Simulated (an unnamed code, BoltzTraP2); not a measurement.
# Band extrema and thermoelectric coefficients of MgTlBr3 (invented, perovskite type), part 3 of 3

How do electrons and holes move in MgTlBr3 (invented, perovskite type)? Find the band edges, their curvature and the transport coefficients against doping.

unnamed code; DFT PBEsol, scalar-relativistic, plane waves, PAW.

So far, gap on the ground-state mesh (eV): step 2 (a first look on a coarse mesh) 2.60; step 3 (relaxing cell and atoms, smearing width 0.02 eV) 2.85; step 5 (band structure, smearing width 0.01 eV, band mesh 10×10×10) 2.85; step 6 (smearing width 0.01 eV, other band count) 2.85.

## (8) BoltzTraP2

BoltzTraP2 reads the same dense bands, as an independent check.

This step: DFT PBEsol, scalar-relativistic, plane waves, PAW; rigid bands, constant relaxation time (BoltzTraP2 26.3.1).

The run is started by

```console
$ btp2 -vv -n 4 interpolate -m 5 -e -0.2 -E 0.2 boltztrap.boltztrap
$ btp2 -vv -n 4 integrate interpolation.bt2 300:1000:300
```

Numbers of over 12 decimals in the logs are rounded to 6 here.

Output:

```text
[... loader messages cut ...]
INFO    │ successfully loaded a VASP calculation
INFO    │ Fermi energy: 0.189436
INFO    │ Number of independent second-order linear response tensors: 1
INFO    │ Nvalence (before BANDANA) = 44.0
INFO    │ BANDANA output
INFO    │ 12 -0.048035 0.000880451 True
INFO    │ 13 -0.020110 0.027678 True
INFO    │ 14 0.013255 0.051807 True
INFO    │ 15 0.013255 0.074251 True
INFO    │ 16 0.033101 0.104610 True
INFO    │ 17 0.072306 0.104610 True
INFO    │ 18 0.082775 0.106199 True
INFO    │ 19 0.089929 0.136875 True
INFO    │ 20 0.094449 0.136875 True
INFO    │ 21 0.111313 0.137004 True
INFO    │ 22 0.241866 0.343596 True
INFO    │ 23 0.288842 0.346988 True
INFO    │ 24 0.306882 0.346988 True
INFO    │ 25 0.316730 0.389883 True
INFO    │ 26 0.350919 0.426665 True
INFO    │ 27 0.350919 0.449999 True
INFO    │ Nvalence (after BANDANA chops off low and high lying bands) = 20.0
INFO    │ there are 56 irreducible k points in the input
INFO    │ 280 irreducible k points have been requested
INFO    │ 48 unique rotations
INFO    │ 13440 total k points in the sphere
INFO    │ 393 irreducible k points have been generated
INFO    │ the interpolation took 0.0306 s
INFO    │ about to save the results to <dir>
INFO    │ saving the results took 0.0456 s
INFO    │ successfully loaded a BT2 calculation
INFO    │ Fermi energy: 0.189436
INFO    │ sucessfully loaded interpolation.bt2
INFO    │ rebuilding the bands took 0.237 s
INFO    │ computing the DOS took 0.154 s
INFO    │ smoothing the DOS took 0.00109 s
INFO    │ Temperatures: [300. 600. 900.]
INFO    │ Fermi level from DFT: 0.189436
INFO    │ Refined Fermi level: 0.189527
INFO    │ Intrinsic chemical potential for each T: [0.18952716 0.18952716 0.18952716]
INFO    │ Chemical potentials: [-2.14585298e-02 -2.09838713e-02 -2.05092129e-02 -2.00345544e-02
INFO    │  ...
INFO    │ computing the FD moments took 0.375 s
INFO    │ trace output file: interpolation.trace
INFO    │ conductivity/seebeck output file: interpolation.condtens
INFO    │ Hall coefficient output file: interpolation.halltens
INFO    │ JSON output file: interpolation.btj
```

It took 6.1 s on 4 threads of AMD EPYC 7R13 (Zen 3), shared host; peak memory 0.67 GiB.

Resolved: 1.6 or more steps of the interpolation mesh to the thermal or Fermi wavevector, and some 400 points in the thermal shell; interpolated between the rows of .condtens and .halltens to the stated doping; x, y and z agree. Transport, by row:

| T (K) | doping (cm^-3, + holes) | mu - E_VBM (eV) | S x (uV/K) | sigma/tau x (1/(Ω m s)) | kappa_e/tau x (W/(m K s)) | R_H xyz, B along z (cm³/C) | resolved by the mesh |
| --- | --- | --- | --- | --- | --- | --- | --- |
| 300 | -1.00e21 | 3.482 | -34 | 6.36e19 | 5.66e14 | -0.00673 | no |
| 300 | -3.00e20 | 3.268 | -39.4 | 2.55e19 | 1.78e14 | -0.0204 | no |
| 300 | -1.00e20 | 3.102 | -45.2 | 8.83e18 | 6.10e13 | -0.0602 | no |
| 300 | -3.00e19 | 2.969 | -88.8 | 2.75e18 | 1.69e13 | -0.2 | no |
| 300 | -1.00e19 | 2.901 | -152.1 | 8.56e17 | 6.23e12 | -0.673 | no |
| 300 | -1.00e18 | 2.822 | -320.5 | 9.80e16 | 5.50e11 | -6.11 | no |
| 300 | 1.00e18 | 0.1571 | 695.8 | 2.22e16 | 9.65e10 | 4.92 | yes |
| 300 | 1.00e19 | 0.0973 | 497.5 | 2.22e17 | 9.70e11 | 0.493 | yes |
| 300 | 3.00e19 | 0.0684 | 402.9 | 6.64e17 | 2.93e12 | 0.164 | yes |
| 300 | 1.00e20 | 0.0353 | 299.5 | 2.20e18 | 9.93e12 | 0.0493 | yes |
| 300 | 3.00e20 | 0.0012 | 206.5 | 6.48e18 | 3.10e13 | 0.0165 | yes |
| 300 | 1.00e21 | -0.0519 | 112.2 | 2.06e19 | 1.10e14 | 0.00495 | yes |
| 600 | -1.00e21 | 3.467 | -56.9 | 6.76e19 | 1.01e15 | -0.00611 | yes |
| 600 | -3.00e20 | 3.25 | -86.6 | 2.42e19 | 3.63e14 | -0.0207 | no |
| 600 | -1.00e20 | 3.085 | -104.9 | 8.54e18 | 1.36e14 | -0.0619 | no |
| 600 | -3.00e19 | 2.946 | -164.4 | 2.62e18 | 3.63e13 | -0.207 | no |
| 600 | -1.00e19 | 2.862 | -242.4 | 8.81e17 | 1.17e13 | -0.63 | yes |
| 600 | -1.00e18 | 2.73 | -430.3 | 8.96e16 | 1.16e12 | -6.29 | yes |
| 600 | 1.00e18 | 0.3544 | 759.9 | 2.02e16 | 1.71e11 | 4.95 | yes |
| 600 | 1.00e19 | 0.2351 | 561.6 | 2.02e17 | 1.72e12 | 0.495 | yes |
| 600 | 3.00e19 | 0.1778 | 467 | 6.04e17 | 5.18e12 | 0.165 | yes |
| 600 | 1.00e20 | 0.1138 | 363.4 | 2.01e18 | 1.74e13 | 0.0494 | yes |
| 600 | 3.00e20 | 0.0518 | 269.3 | 5.96e18 | 5.30e13 | 0.0165 | yes |
| 600 | 1.00e21 | -0.0293 | 168.3 | 1.92e19 | 1.86e14 | 0.00491 | yes |
| 900 | -1.00e21 | 3.44 | -83.2 | 6.43e19 | 1.32e15 | -0.00611 | yes |
| 900 | -3.00e20 | 3.22 | -123.7 | 2.32e19 | 5.20e14 | -0.0208 | yes |
| 900 | -1.00e20 | 3.051 | -162 | 8.28e18 | 2.01e14 | -0.0622 | no |
| 900 | -3.00e19 | 2.905 | -231.4 | 2.56e18 | 5.96e13 | -0.208 | yes |
| 900 | -1.00e19 | 2.8 | -314 | 8.61e17 | 1.96e13 | -0.625 | yes |
| 900 | -1.00e18 | 2.612 | -506.3 | 8.66e16 | 1.94e12 | -6.26 | yes |
| 900 | 1.00e18 | 0.5672 | 797.8 | 1.88e16 | 2.37e11 | 4.84 | yes |
| 900 | 1.00e19 | 0.3884 | 599.5 | 1.88e17 | 2.38e12 | 0.484 | yes |
| 900 | 3.00e19 | 0.3027 | 504.8 | 5.63e17 | 7.15e12 | 0.161 | yes |
| 900 | 1.00e20 | 0.2076 | 401.2 | 1.87e18 | 2.39e13 | 0.0483 | yes |
| 900 | 3.00e20 | 0.1176 | 307 | 5.57e18 | 7.26e13 | 0.0161 | yes |
| 900 | 1.00e21 | 0.0069 | 205 | 1.81e19 | 2.50e14 | 0.00475 | yes |

Where its mesh resolves the carriers it lies within 3 µV/K of the own sums, in the mean over directions.

## (9) A request that does not fit

In this try the input is made faulty on purpose, to show what that does.

An input tried on the way.

This step: DFT PBEsol, scalar-relativistic, plane waves, PAW (unnamed code).

File input.yaml:

```yaml
crystal:
  lattice:
    - [5.2344102819, 0.0, 0.0]
    - [0.0, 5.2344102819, 0.0]
    - [0.0, 0.0, 5.2344102819]
  atoms:
    - { symbol: Tl, position: [0.0, 0.0, 0.0] }
    - { symbol: Mg, position: [0.5, 0.5, 0.5] }
    - { symbol: Br, position: [0.5, 0.5, 0.0] }
    - { symbol: Br, position: [0.5, 0.0, 0.5] }
    - { symbol: Br, position: [0.0, 0.5, 0.5] }
kpoints:
  mp_grid: { grid: [4, 4, 4] }
hamiltonian:
  xc: pbesol
scf:
  occupations: { method: fixed }
output:
  forces: true
  stress: true
  eigenvalues: true
phonons:
  electrical_resistivity: { temperatures: [300] }
  qmesh: [2, 2, 2]
```

The run is started by

```console
$ dft run input.yaml --threads 4 --pin off --max-ram 9216MiB --backend cpu --events-out ev --progress --plain --runs-dir out
```

Output:

```text
Error: phonons.electrical_resistivity with scf.occupations: <method: fixed | width below 1e-15 eV> — under fixed occupations no state is partly filled, and the resistivity is of the states about the Fermi level of a metal; use a smeared scf.occupations method, or remove phonons.electrical_resistivity
```

It took 0.04 s on 4 threads; peak memory 0.042 GiB.

The input was rejected at the start.

The program's message: “Error: phonons.electrical_resistivity with scf.occupations: <method: fixed | width below 1e-15 eV> — under fixed occupations no state is partly filled, and the resistivity is of the states about the F …”

The fault put into the input: a metal's resistivity asked of a crystal with a gap.

## (10) Outcome

| Item | Value |
| --- | --- |
| gap | 2.853 eV, indirect |
| valence-band maximum | M |
| conduction-band minimum | Γ |
| electron masses (mₑ) | 0.281, 0.281, 0.281 |
| hole valleys | 3 |
| hole masses along [100], from the top branch down (mₑ) |  |
| hole masses along [111], from the top branch down (mₑ) | 1.09 |
| Seebeck coefficient at 300 K, n-type 1e19 cm⁻³ (x, y, z) | -152, -152, -152 µV/K |
| Seebeck coefficient at 300 K, p-type 1e19 cm⁻³ (x, y, z) | 498, 498, 498 µV/K |

MgTlBr3 (invented, perovskite type) has an indirect gap of 2.85 eV at this level, from M to Γ, with conductivity masses of 0.28 mₑ (from the curvature) for electrons and 1.3 mₑ (thermal average) for holes. The conduction valley is nearly isotropic. At 1e20 cm⁻³ and 300 K the power factor over τ is larger for holes, by a factor of 10; equal relaxation times are assumed, which favours heavy bands. BoltzTraP2 and the finer own interpolation differ by 0 µV/K in the median over 26 shared points, 2 at most. Between 1e17 and 1e18 cm⁻³ the Seebeck coefficient of holes falls by 198 µV/K, the (k/e) ln 10 = 198 µV/K a decade of a non-degenerate gas. At 300 K and 1e18 cm⁻³ the holes give a Lorenz number of 1.44e-8 V²/K², against 1.86e-8 for one parabolic band: bands that are flat along one direction or narrow against kT pull it down (1.49e-8 in two dimensions). Semilocal functionals usually give gaps that are too small, and light masses that are too light along with them. Spin–orbit coupling is left out, which can shift and split bands of the heavier elements. The structure was built on a prototype and is not known to exist; its stability against other structures was not tested. A zone-centre mode is imaginary: this structure is unstable and would distort.

[Launcher and loader lines and one remark on files are left out of these logs.]

[Logs are printed without paths, hosts, clocks, repeated set-up lines and the standing remarks that a program may print on its own settings, such as how far it seeks lower states.]

[Hosts, paths, dates, database ids (printed as entryN), source tags and the programs' standing remarks are cut or masked in the printed files.]
